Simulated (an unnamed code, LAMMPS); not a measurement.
# A ladder of settings on Li+ PF6- in gamma-butyrolactone and ethyl methyl carbonate and vinylene carbonate at 350 K (170 atoms), part 3 of 3

Aim: see how far forces, energy, pressure and gap of Li+ PF6- in gamma-butyrolactone and ethyl methyl carbonate and vinylene carbonate at 350 K (170 atoms) move when the settings change, and what each change costs. A setting counts as converged where the r.m.s. difference of forces stays under 1 % of the r.m.s. force.

unnamed code; Kohn-Sham DFT, PBE+D4, PAW (set soft_2), plane waves.

The cell: 49 C, 35 O, 78 H, 1 P, 6 F and 1 Li. The network of contacts between molecules at the start is that of the classical potential that made the cell. The density was typed from a rule of thumb and may lie off the real one at this temperature. Only the Γ point is sampled in the main run, in a cell whose shortest periodic width is 13 Å.

So far. Step 8 (Cutoff 500 eV): Forces differ from the reference by 4.3 meV/Å r.m.s., 0.38 % of their size, within a tolerance of 1 %; the energy by -3.1 meV/atom. Step 9 (Functional r2SCAN+D4 (500 eV)): Forces differ from the reference by 206 meV/Å r.m.s., 18 % of their size; the pressure by -2.0 GPa and the gap by +0.39 eV. It took 18 s and 11 cycles; the reference's time can't be set against it, since the two runs asked for unlike analyses.

### Step 11. The reference in detail

With the settings judged, the reference run is read for its physics.

Neighbours are counted within 1.34 Å (H-C), 1.82 Å (C-C), 1.73 Å (C-O), 2.33 Å (O-Li), 2.00 Å (F-P).

Length of the force by element and coordination:

```tsv
element	coordination	atoms	mean length of the force (eV/Å)	spread	least	most
C	all	49	2.35	1.33	0.407	6.50
C	3	19	2.78	1.67	1.22	6.50
C	4	30	2.08	0.964	0.407	4.38
F	all	6	1.07	0.303	0.666	1.51
H	all	78	1.15	0.724	0.112	4.04
Li	all	1	0.343	0	0.343	0.343
O	all	35	1.93	0.718	0.483	3.43
O	1	9	1.89	0.555	1.27	2.87
O	2	26	1.94	0.766	0.483	3.43
P	all	1	0.686	0	0.686	0.686
```

Löwdin charges by element and coordination (they lack the spilled electrons, 0.041 e an atom on average):

```tsv
element	coordination	atoms	mean charge (e)	spread	least	most
C	all	49	0.0335	0.406	-0.483	0.720
C	3	19	0.463	0.294	0.0194	0.720
C	4	30	-0.238	0.155	-0.483	-0.0236
F	all	6	-0.483	0.0069	-0.495	-0.474
H	all	78	0.205	0.0194	0.163	0.256
Li	all	1	0.757	0	0.757	0.757
O	all	35	-0.313	0.0954	-0.467	-0.173
O	1	9	-0.425	0.0341	-0.462	-0.371
O	2	26	-0.274	0.0772	-0.467	-0.173
P	all	1	2.46	0	2.46	2.46
```

States in the cell by windows of 1 eV, zero at the Fermi level; the larger projections on atomic orbitals stand beside the total:

```tsv
from (eV)	to (eV)	total	O p	C p	H s	F p	C s
-14	-13	17.8	3.6	1.8	2.7	0.0	8.9
-13	-12	10.3	1.8	1.4	2.0	0.0	4.7
-12	-11	12.2	2.7	1.6	2.5	0.0	4.7
-11	-10	12.1	4.5	3.5	1.1	0.0	2.1
-10	-9	19.5	3.7	4.3	3.7	1.2	4.9
-9	-8	17.1	3.9	5.4	3.0	0.0	2.7
-8	-7	31.4	10.6	13.1	3.6	0.1	1.6
-7	-6	43.8	14.4	14.4	4.8	4.5	1.1
-6	-5	39.4	14.6	14.9	5.9	0.3	0.8
-5	-4	61.7	22.2	20.7	6.7	8.6	0.5
-4	-3	44.5	13.9	20.0	7.3	1.7	0.3
-3	-2	59.4	14.9	20.5	10.9	11.0	0.2
-2	-1	43.7	27.6	5.1	4.4	6.0	0.1
-1	0	28.0	20.8	5.2	1.4	0.0	0.2
0	1	1.1	0.5	0.6	0.0	0.0	0.0
1	3	0.0	0.0	0.0	0.0	0.0	0.0
3	4	1.2	0.4	0.5	0.0	0.0	0.1
4	5	19.3	5.8	9.5	1.7	0.0	0.7
```

With fixed occupations the program's Fermi level is the highest filled level; weight inside the gap is the broadening of levels at its edges.

Between -26 and -14 eV lie 90 more states.

Not all projections were asked for or kept, so they needn't add up to the total.

The levels nearest the highest filled one (over half full), pooled over k-points and spins:

```tsv
level less the highest filled one (eV)	occupation
-0.429	2
-0.362	2
-0.346	2
-0.196	2
-0.0564	2
0	2
4.06	0
4.17	0
4.26	0
4.55	0
4.58	0
4.62	0
```

Electrostatic potential energy in the ab plane at fractional z = 0.279, with atoms of C and H and O and F and Li within 0.2 Å of it. With pseudopotentials it is smooth inside the atoms' cores, unlike the true potential.

Ten even steps from '0' (-42 eV) to '9' (6 eV), each cell a mean:
```
99999999999999999987000589996103899
99999999999999999975201689998768999
99999999999999999843667899999888999
99999999999999998732588999998899999
99999999999999998500279999999999999
99999999999999985333689999999999999
99999999999999985378999999999999989
99999999999999999999999867999999989
99999999999999999999999724689999999
99999999988999999999999850038999999
99854676623899999999999851048999999
98500165567999999999999987789999999
98632478899999985799999999999999999
99888899999999961589999999999999999
99999999999998721378888999999999999
99999999999998710168743543589866899
99999999999999876787400000168522689
99999999999999998888632454688745799
99999999999999999999988899999988999
99999999999999999999999999999997899
99984369999999999999999999999997899
99960028999999999999866999999998899
99995479999999999999511699999877889
99999999999999999998512799996103889
```
Columns run along a (12.5 Å; values clipped at the 3rd and 97th percentile), rows up along b (12.5 Å). Atoms in or near the plane, at fractional coordinates: C at (0.74, 0.58), H at (0.70, 0.65), C at (0.12, 0.51), H at (0.28, 0.55), O at (0.72, 0.31), C at (0.63, 0.30), C at (0.46, 0.36), H at (0.47, 0.44), C at (0.61, 0.96), H at (0.49, 0.74), O at (0.85, 0.99), F at (0.14, 0.10), Li at (0.87, 0.30).

Valence density in the ab plane at fractional z = 0.279, with atoms of C and H and O and F and Li within 0.2 Å of it. It is the smooth field of the valence electrons, not physical close to the nuclei.

Values in units of 1e0 e/Å³, 13 rows by 16 columns, each cell a mean:
```
0.0 0.0 0.0 0.0 0.0 0.0 0.0 0.1 0.5 1.5 1.1 0.1 0.2 2.4 1.3 0.1
0.0 0.0 0.0 0.0 0.0 0.0 0.0 0.2 1.5 1.0 0.2 0.0 0.1 0.3 0.2 0.0
0.0 0.0 0.0 0.0 0.0 0.0 0.0 0.4 1.6 0.9 0.1 0.0 0.0 0.1 0.1 0.1
0.1 0.0 0.0 0.0 0.0 0.0 0.0 0.5 0.7 0.2 0.1 0.1 0.0 0.0 0.3 0.7
0.1 0.0 0.0 0.0 0.0 0.0 0.0 0.0 0.0 0.0 0.3 1.2 0.5 0.1 0.1 0.3
0.1 0.5 0.6 0.6 0.9 0.1 0.0 0.0 0.0 0.0 0.2 1.3 1.1 0.2 0.0 0.0
0.4 1.4 1.3 0.8 0.6 0.1 0.0 0.2 0.1 0.0 0.1 0.3 0.2 0.0 0.0 0.0
0.1 0.2 0.2 0.1 0.0 0.1 0.4 1.5 0.5 0.1 0.1 0.1 0.1 0.0 0.0 0.1
0.1 0.0 0.0 0.0 0.0 0.1 0.7 1.5 0.7 0.8 1.3 3.1 1.2 0.7 1.2 0.1
0.0 0.0 0.0 0.1 0.1 0.0 0.1 0.2 0.2 0.7 1.1 2.0 0.8 0.7 1.4 0.0
0.0 0.1 0.4 0.2 0.0 0.0 0.0 0.0 0.0 0.1 0.1 0.0 0.0 0.2 0.8 0.2
0.0 1.3 6.3 0.7 0.0 0.0 0.0 0.0 0.1 0.6 0.8 0.1 0.0 0.2 0.6 0.2
0.0 0.3 0.9 0.2 0.0 0.0 0.0 0.0 0.1 2.1 2.3 0.2 0.2 2.2 1.3 0.1
```
Columns run along a (12.5 Å), rows up along b (12.5 Å). Atoms in or near the plane, at fractional coordinates: C at (0.74, 0.58), H at (0.70, 0.65), C at (0.12, 0.51), H at (0.28, 0.55), O at (0.72, 0.31), C at (0.63, 0.30), C at (0.46, 0.36), H at (0.47, 0.44), C at (0.61, 0.96), H at (0.49, 0.74), O at (0.85, 0.99), F at (0.14, 0.10), Li at (0.87, 0.30).

Mean Löwdin charges: C +0.03, F -0.48, H +0.21, Li +0.76, O -0.31, P +2.46 e (they miss 1.3 % of the electrons, so they add up to more than the cell's charge). The largest share in the top eV of filled states is O p (74 % of the projected weight), and in the lowest eV of empty states C p (53 % of the projected weight).

### Step 12. Distances and neighbours

Bonds and neighbours are counted at the geometry of the runs.

Density 1.17 g/cm³, 11.55 Å³ an atom.

g(r), total and by pair (bins of 0.2 Å):

```tsv
r (Å)	total	H-H	H-C	H-O	H-F	H-Li	H-P
1.00	2.25	0.00	8.55	0.00	0.00	0.00	0.00
1.20	1.81	0.00	4.98	0.00	0.00	0.00	0.00
1.40	1.52	0.00	0.00	0.00	0.00	0.00	0.00
1.60	0.53	0.94	0.00	0.00	0.00	0.00	0.00
1.80	0.74	3.46	0.00	0.00	0.00	0.00	0.00
2.00	0.70	0.07	0.88	2.02	0.00	0.00	0.00
2.20	1.48	0.67	2.50	0.99	0.00	0.00	0.00
2.40	0.96	1.24	0.21	0.83	0.27	0.00	0.00
2.60	0.69	1.16	0.45	1.14	1.23	0.00	0.00
2.80	0.75	1.04	0.57	1.48	1.52	0.00	0.00
3.00	0.67	1.08	0.59	0.96	0.18	0.00	0.00
3.20	0.85	0.76	1.09	1.06	0.34	1.99	0.00
3.40	0.81	0.53	0.94	0.84	0.86	0.00	0.88
3.60	0.88	0.81	0.88	0.85	1.16	1.54	2.35
3.80	1.08	0.88	1.12	1.22	0.82	1.41	0.69
4.00	0.96	0.93	1.04	0.99	1.04	1.27	1.85
4.20	0.94	0.86	0.72	1.15	1.70	1.14	0.56
4.40	1.05	0.86	1.15	1.09	0.78	0.00	2.04
4.60	1.13	1.20	0.94	1.00	1.26	1.86	0.97
4.80	1.16	1.11	1.15	1.32	1.80	0.90	2.15
5.00	1.01	1.07	0.97	0.83	1.15	0.81	0.79
5.20	1.09	1.04	1.23	0.96	0.87	0.37	1.85
5.40	0.99	0.92	1.08	0.92	0.92	0.68	1.38
5.60	1.04	0.97	1.16	0.91	1.12	1.26	0.31
5.80	1.01	1.05	0.94	0.90	0.89	1.49	1.79
6.00	1.07	1.05	1.09	1.06	1.35	1.41	1.12
6.20	0.93	0.98	0.85	0.99	0.95	1.05	0.53
```

Bonds by pair of elements; cutoffs follow the first minimum of g(r), held within bounds set by covalent radii, and pairs that aren't listed don't count as bonded:

```tsv
pair A-B	cutoff (Å)	bonds	mean length (Å)	spread (Å)	shortest (Å)	B about A	A about B
H-C	1.34	78	1.09	0.034	1.00	1	1.59
C-C	1.82	21	1.47	0.071	1.27	0.857	0.857
C-O	1.73	57	1.35	0.075	1.19	1.16	1.63
O-Li	2.33	4	1.91	0.022	1.87	0.114	4
F-P	2	6	1.61	0.011	1.60	1	6
```

How many atoms have how many bonded neighbours:

```tsv
element	mean	1	2	3	4	6
C	3.61	0	0	19	30	0
F	1	6	0	0	0	0
H	1	78	0	0	0	0
Li	4	0	0	0	1	0
O	1.74	9	26	0	0	0
P	6	0	0	0	0	1
```

Bond angles, per cent of each kind in bins of 5°:

```tsv
angle (°)	C-C-H	H-C-H	H-C-O	O-C-O	C-C-O
95–100	0.0	3.7	2.3	0.0	0.0
100–105	11.8	11.1	15.9	3.2	12.5
105–110	30.3	42.6	29.5	9.7	25.0
110–115	32.9	35.2	27.3	12.9	41.7
115–120	17.1	5.6	20.5	6.5	4.2
120–125	0.0	1.8	4.5	45.2	0.0
125–130	5.3	0.0	0.0	19.4	16.7
130–135	1.3	0.0	0.0	3.2	0.0
135–140	1.3	0.0	0.0	0.0	0.0
```

Bond angles (no mean is given where the spread exceeds 20°):

```tsv
angle	count	mean (°)	spread (°)
C-C-H	76	112	7
H-C-H	54	109	4.7
H-C-O	44	111	5.7
O-C-O	31	120	7.1
C-C-O	24	112	6.9
```

Bond length by coordination (bonds to H left out):

```tsv
element	coordination	atoms	mean bond length (Å)
C	3	19	1.34
C	4	30	1.48
O	1	9	1.23
O	2	26	1.42
```

Rings of the network by King's shortest-path rule, up to 12 atoms, one path for each pair of neighbours; H, halogens, alkali and alkaline-earth atoms are left out, and the last column divides by all other atoms, bonded or not:

```tsv
ring size (atoms)	rings	per network atom
5	7	0.082
```

With the cutoffs above, 61 % of C atoms have 4, all F atoms have 1, all H atoms have 1 and all Li atoms have 4 bonded neighbours. The C-C-H angle averages 112° with a spread of 7°. All rings counted have 5 atoms.

Local excerpt of 10 atoms (numbers count through the whole input) about C151, which bears the longest force; x, y, z are measured from there.

```tsv
atom	x	y	z	distance (Å)	bonds	Löwdin charge (e)	Fx	Fy	Fz (eV/Å)
C151	0.00	0.00	0.00	0.00	3	0.04	5.70	2.75	-1.49
H154	1.00	0.22	-0.44	1.11	1	0.24	-0.90	0.09	0.47
C150	-0.94	-0.67	-0.52	1.27	3	0.04	-1.90	-2.35	-3.65
O152	-0.28	0.45	1.25	1.36	2	-0.18	-1.79	-2.13	0.55
C148	-1.43	-0.30	1.47	2.07	3	0.70	-3.75	0.43	4.65
O149	-1.95	-0.90	0.32	2.17	2	-0.18	0.26	1.13	2.98
H153	-1.15	-1.10	-1.48	2.17	1	0.24	0.61	-0.19	-0.84
O147	-2.04	-0.36	2.56	3.29	2	-0.41	1.84	0.39	-2.86
F168	1.29	-2.84	1.42	3.43	1	-0.49	0.32	-0.45	-1.14
H113	-2.01	2.86	0.26	3.51	1	0.20	-0.24	0.28	-0.75
```

The column of bonds counts only the pairs H-C within 1.34 Å, C-C within 1.82 Å, C-O within 1.73 Å, O-Li within 2.33 Å, F-P within 2.00 Å; other neighbours, such as metal atoms beside each other in a compound, aren't counted, and periodic images can show an atom twice.

### Step 13. Summary of results

```yaml
free_energy_per_atom: -230.5866 eV/atom
pressure: 1.762 GPa
r_m_s_force_component: 1.137 eV/Å
spacing_of_highest_filled_and_lowest_empty_level: 4.057 eV
wall_time_of_the_7_dft_runs: 2.5 min
```

Tightening the reference moves its forces by 0.38 % with a cutoff of 500 eV and 0.038 % with the k-mesh 2×2×2, within the tolerance. Functional BLYP+D4 (12 %) is in doubt, since the dispersion model switches parameters near this geometry. Among the changes of functional, dispersion, potentials or spin set against this reference that can be judged, functional r2SCAN+D4 (500 eV) moves the forces most, by 206 meV/Å r.m.s. (18 %). Left aside here: functional BLYP+D4 (139 meV/Å).

The highest filled and lowest empty levels differ by 4.06 eV (at Γ alone); a semilocal functional tends to put such gaps too low. In a disordered cell it changes from sample to sample and from frame to frame. With the cutoffs above, 61 % of C atoms have 4, all F atoms have 1, all H atoms have 1 and all Li atoms have 4 bonded neighbours.

**Limits.** The force components of 1.1 eV/Å r.m.s. hold both thermal displacement and the mismatch between the potential that made the cell and DFT, above all in bond lengths inside molecules. The pressure of 1.8 GPa is that of one thermal frame, in which the classical model's bond lengths enter as well as the volume, without the kinetic term and with the strain of bonds inside molecules.

Wall times in the study that this comes from, which may hold more runs than are used here (LiPH78C49O35F6, 170 atoms), on shared hosts:

| program | run | level | k-mesh | cutoff | hardware | wall time |
| --- | --- | --- | --- | --- | --- | --- |
| unnamed code | SCF and DOS | PBE+D4 | 1×1×1 | 420 eV | 8 threads of AMD EPYC 9R45 (Zen 5) | 9.2 s |
| unnamed code | SCF and DOS | PBE+D4 | 2×2×2 | 420 eV | 8 threads of AMD EPYC 9R45 (Zen 5) | 71 s |
| unnamed code | SCF and DOS | PBE+D4 | 1×1×1 | 1050 eV | 8 threads of AMD EPYC 9R45 (Zen 5) | 28 s |
| unnamed code | SCF and DOS | PBE | 1×1×1 | 420 eV | 8 threads of AMD EPYC 9R45 (Zen 5) | 7.2 s |
| unnamed code | SCF and DOS | BLYP+D4 | 1×1×1 | 420 eV | 8 threads of AMD EPYC 9R45 (Zen 5) | 8.3 s |
| unnamed code | SCF and DOS | PBE+D4 | 1×1×1 | 500 eV | 8 threads of AMD EPYC 9R45 (Zen 5) | 9.5 s |
| unnamed code | SCF and DOS | r2SCAN+D4 | 1×1×1 | 500 eV | 8 threads of AMD EPYC 9R45 (Zen 5) | 18 s |

[Logs are printed without paths, hosts, clocks, repeated set-up lines and the standing remarks that a program may print on its own settings, such as how far it seeks lower states.]

[Hosts, paths, dates, database ids (printed as entryN), source tags and the programs' standing remarks are cut or masked in the printed files.]
